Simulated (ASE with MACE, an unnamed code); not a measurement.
# What went wrong? liquid Bi at 550 K (90 atoms)

Program: the unnamed code. The cell: 90 Bi.

input.yaml

```yaml
crystal:
  lattice:
    - [14.6032, 0.0, 0.0]
    - [0.0, 14.6032, 0.0]
    - [0.0, 0.0, 14.6032]
  atoms:
    - { symbol: Bi, position: [0.28635, 0.48954, 0.03085] }
    - { symbol: Bi, position: [0.66594, 0.27778, 0.92459] }
    - { symbol: Bi, position: [0.07849, 0.40136, 0.08208] }
    - { symbol: Bi, position: [0.51224, 0.39348, 0.02463] }
    - { symbol: Bi, position: [0.88024, 0.51287, 0.70951] }
    - { symbol: Bi, position: [0.48451, 0.72699, 0.39868] }
    - { symbol: Bi, position: [0.59671, 0.56555, 0.25966] }
    - { symbol: Bi, position: [0.44867, 0.54709, 0.80343] }
    - { symbol: Bi, position: [0.60097, 0.65092, 0.00831] }
    - { symbol: Bi, position: [0.3931, 0.38474, 0.58942] }
    - { symbol: Bi, position: [0.93686, 0.8843, 0.92054] }
    - { symbol: Bi, position: [0.83413, 0.85205, 0.49285] }
    - { symbol: Bi, position: [0.11188, 0.242, 0.90991] }
    - { symbol: Bi, position: [0.45803, 0.89814, 0.56447] }
    - { symbol: Bi, position: [0.56868, 0.40278, 0.43205] }
    - { symbol: Bi, position: [0.27268, 0.81741, 0.09718] }
    - { symbol: Bi, position: [0.96486, 0.49344, 0.91868] }
    - { symbol: Bi, position: [0.76599, 0.54607, 0.44965] }
    [... 66 atom lines left out ...]
    - { symbol: Bi, position: [0.25809, 0.91982, 0.4667] }
    - { symbol: Bi, position: [0.86402, 0.1171, 0.38939] }
    - { symbol: Bi, position: [0.4349, 0.44077, 0.254] }
    - { symbol: Bi, position: [0.26303, 0.73565, 0.56814] }
    - { symbol: Bi, position: [0.52178, 0.77583, 0.15705] }
    - { symbol: Bi, position: [0.94879, 0.67265, 0.4115] }
kpoints:
  mp_grid: { grid: [1, 1, 1] }
hamiltonian:
  xc: pbe
scf:
  occupations: { method: methfessel_paxton, width: 0.15 }
  max_iter: 100
output:
  forces: true
basis:
  ecutwfc: "120 eV"
```

Run with:

```bash
$ dft run input.yaml --threads 8 --pin off --max-ram 15872MiB --backend cpu --events-out ev --progress --plain --runs-dir out
```

Numbers of over 12 decimals in the logs are rounded to 6 here.

Output:

```text
Warning: basis.ecutwfc = 120 eV is below the records' recommended 420 eV, and the density's cutoff is lower with it unless basis.ecutrho_ratio is high enough to keep the records' density cutoff: compare with a run at a higher cutoff
Engine: dft, aarch64-unknown-linux-gnu
Pseudopotentials: kind: paw
Pseudopotential: Bi, paw, valence charge 15, recommended cutoff 420 eV (normal), Bi.paw
[... 5 lines on functional and potentials left out ...]
Crystal: 90 atoms, lattice volume = 3114.183 Å³
Basis set: ecut = 120 eV, 9315 PW (Γ), exchange–correlation on 108×108×108 points (8 copies of the dense FFT grid, shifted against one another)
Bands: 765, of which v1, the nominal top of the filled ones, is band 675 counted from 1 (674 counted from 0)
Symmetry: 1 space group operations
Space group: P1 (ITA 1), of the structure as read, at distance tolerance 1.5e-4 Å
k-points: 1
[... 3 lines on functional and potentials left out ...]
Initial density: superposition of atomic densities (neutral atoms: chi_scale 0, normalization atom), corrected by the library's trained network
Initial wavefunctions: pseudopotential atomic-orbital guess
Functional: x = pbe(κ = 0.804, μ = 0.219515), c = pbe(β = 0.066725)
SCF iter   1: F=—  HF=-1100987.060278 eV  |F-HF|=—  |Δ(HF+E_count)|=         —  Δρ=5.99e-1  dr2=7.96e3  ethr=1.77e-3  ⟨swp⟩=5.0  Hψ=3062  notcnv=0
preconditioner: auto → LDOS  [metal: Δε(μ)=0.034 eV  Ē_g=9.740 eV  σ=0.150 eV  W_gap=0.19  n_scr=738 (ndim 8)  ℏωp=24.4 eV  f_vac=0.013  D(μ)=61.22/eV (n_scr^D=364)  β→1.0]
SCF iter   2: F=—  HF=-1098270.047102 eV  |F-HF|=—  |Δ(HF+E_count)|=    2.72e3  S|Δr|=    0.00e0  Δρ=2.48e-1  dr2=2.13e3  ethr=1.77e-3  ⟨swp⟩=11.0  Hψ=3998  notcnv=0  defer=61
SCF iter   3: F=—  HF=-1097184.120888 eV  |F-HF|=—  |Δ(HF+E_count)|=    1.09e3  S|Δr|=    0.00e0  Δρ=2.35e-2  dr2=3.41e1  ethr=1.77e-3  ⟨swp⟩=14.0  Hψ=4078  notcnv=0  defer=58
SCF iter   4: F=—  HF=-1097175.849728 eV  |F-HF|=—  |Δ(HF+E_count)|=    8.27e0  S|Δr|=    0.00e0  Δρ=7.14e-3  dr2=2.54e0  ethr=1.77e-3  ⟨swp⟩=7.0  Hψ=1511  notcnv=0  defer=53
SCF iter   5: F=—  HF=-1097175.345287 eV  |F-HF|=—  |Δ(HF+E_count)|=   5.04e-1  S|Δr|=    0.00e0  Δρ=3.11e-3  dr2=6.00e-1  ethr=1.88e-4  ⟨swp⟩=3.0  Hψ=1639  notcnv=0  defer=53
SCF iter   6: F=—  HF=-1097175.192125 eV  |F-HF|=—  |Δ(HF+E_count)|=   1.53e-1  S|Δr|=    0.00e0  Δρ=7.37e-4  dr2=4.27e-2  ethr=4.44e-5  ⟨swp⟩=3.0  Hψ=1477  notcnv=0  defer=53
SCF iter   7: F=—  HF=-1097175.183991 eV  |F-HF|=—  |Δ(HF+E_count)|=   8.13e-3  S|Δr|=    0.00e0  Δρ=2.72e-4  dr2=4.84e-3  ethr=3.16e-6  ⟨swp⟩=3.0  Hψ=1294  notcnv=0  defer=53
SCF iter   8: F=—  HF=-1097175.183454 eV  |F-HF|=—  |Δ(HF+E_count)|=   5.37e-4  S|Δr|=    0.00e0  Δρ=1.02e-4  dr2=7.88e-4  ethr=3.58e-7  ⟨swp⟩=5.0  Hψ=1430  notcnv=0  defer=53
SCF iter   9: F=—  HF=-1097175.188677 eV  |F-HF|=—  |Δ(HF+E_count)|=   5.22e-3  S|Δr|=    0.00e0  Δρ=5.73e-5  dr2=1.85e-4  ethr=5.84e-8  ⟨swp⟩=5.0  Hψ=1628  notcnv=0  defer=53
SCF iter  10: F=—  HF=-1097175.188673 eV  |F-HF|=—  |Δ(HF+E_count)|=   3.97e-6  S|Δr|=    0.00e0  Δρ=2.33e-5  dr2=3.20e-5  ethr=1.37e-8  ⟨swp⟩=4.0  Hψ=1131  notcnv=0  defer=53
SCF iter  11: F=—  HF=-1097175.188678 eV  |F-HF|=—  |Δ(HF+E_count)|=   5.57e-6  S|Δr|=    0.00e0  Δρ=8.90e-6  dr2=6.10e-6  ethr=2.37e-9  ⟨swp⟩=5.0  Hψ=1891  notcnv=0  defer=53
SCF iter  12: F=-1097175.188677 eV  HF=-1097175.188677 eV  |F-HF|=3.57e-7  |Δ(HF+E_count)|=   1.25e-6  S|Δr|=    0.00e0  Δρ=2.47e-6  dr2=4.89e-7  ethr=7.41e-11  ⟨swp⟩=13.0  Hψ=4668  notcnv=0
SCF 1 converged in 12 iterations: F = -1097175.188677 eV  dr2 = 4.89e-7
[...]
SCF converged after 12 iterations
Stability not checked: this state was not tested for a lower state beside it, because cold or Methfessel-Paxton smearing, or corrected tetrahedra, fill the levels in a way that the test cannot read (fill_not_monotonic; see scf.lower_state_search)
Free energy (F): -1097175.188677 eV
Harris-Foulkes:  -1097175.188677 eV  (|F-HF|=3.57e-7)
Internal energy: -1097175.158690 eV  (E = F + TS)
E sigma→0 (E₀):  -1097175.181180 eV
Entropy (-TS):   -0.029987 eV (-0.333 meV/atom)
Fermi energy:    9.859201 eV
Step filling:    the computed levels leave a gap of 0.0499 eV = 0.3 smearing widths at the electron count; against every level under it full and every level over it empty, smearing changes F+E_penalty+E_count by +13.435 meV and its σ→0 estimate by +20.932 meV
--- Per-component energies (eV) ---
  E_band       = -4863.975743
  E_kinetic    = 48429.812294
  E_local      = -107028.034836  (includes V_loc(G=0)·N_el)
  E_nonlocal   = 21369.103485
  E_hartree    = 31328.808394
  E_xc         = -19626.154071
  E_vxc        = -20535.350132  (∫ρ·V_xc dr)
  E_paw        = -946005.012000  (= ΣΔE_a)
  E_vpaw       = -9754.987152  (= ΣTr[D̂ρ^β])
  E_aug_tail   = -2.159019  (compensation charges beyond the density's cutoff)
  E_ewald      = -125641.522936
  E_smearing   = -0.029987  (= −TS)
  E_closure    = 0.000000  (closes the sum)
  Σ components = -1097175.188677   (vs F -1097175.188677, Δ=0.00e0)
--- Forces (eV/Å), atoms counted from 1 ---
  atom   1  Bi     0.11465374    -1.78860782     1.12651022
  atom   2  Bi    -1.25767501     4.70301404    -0.17774239
  atom   3  Bi    -0.32521787    -0.20959162    -0.09524692
  atom   4  Bi     0.78391189    -1.86271101     3.15005414
  atom   5  Bi    -0.18892016    -0.21746078     0.26221550
  atom   6  Bi     0.03328047     1.02192988    -0.81607464
  atom   7  Bi     3.11251814     2.26930486    -0.21307201
  atom   8  Bi     3.43159687     1.06073896     0.51974737
  atom   9  Bi    -1.30073349     2.34532181     0.26935812
  atom  10  Bi    -1.08055898     1.58399385     0.92713307
  atom  11  Bi     0.00223173     0.85496148     0.84987530
  atom  12  Bi     1.36692774     2.97951578    -2.21895835
  atom  13  Bi     1.26342217    -0.46195608     3.23102454
  atom  14  Bi    -1.43935442    -0.81282098     1.19875543
[...]
atom  89  Bi     1.45810033    -1.74922762    -0.63958313
  atom  90  Bi    -1.66380119    -1.15592104    -0.62708962
  max |Σ_I F_I| component: 4.88e-3 eV/Å
```

Wall time 26 s (8 threads of Arm Neoverse V1, shared host); peak memory 1.4 GiB; 3.2 min of CPU time.

Reading the cycles: dr2 is the Hartree energy of the density residual (eV), the measure of convergence; HF is the Harris–Foulkes estimate of the energy, which meets the free energy F at convergence.

Against a sound run (Kohn-Sham DFT, PBE, PAW (set soft_2), plane waves):

* r.m.s. difference of force components: 1542 meV/Å
* longest difference of force vectors: 4620 meV/Å
* force difference over r.m.s. force: 385.1 %

What is at fault here, and what would mend it?

A cutoff far too low: basis.ecutwfc = "120 eV".

The fix is to take out basis.ecutwfc.

The run converged all the same, so the exit status doesn't show the fault.

[Logs are printed without paths, hosts, clocks, repeated set-up lines and the standing remarks that a program may print on its own settings, such as how far it seeks lower states.]

[Hosts, paths, dates, database ids (printed as entryN), source tags and the programs' standing remarks are cut or masked in the printed files.]
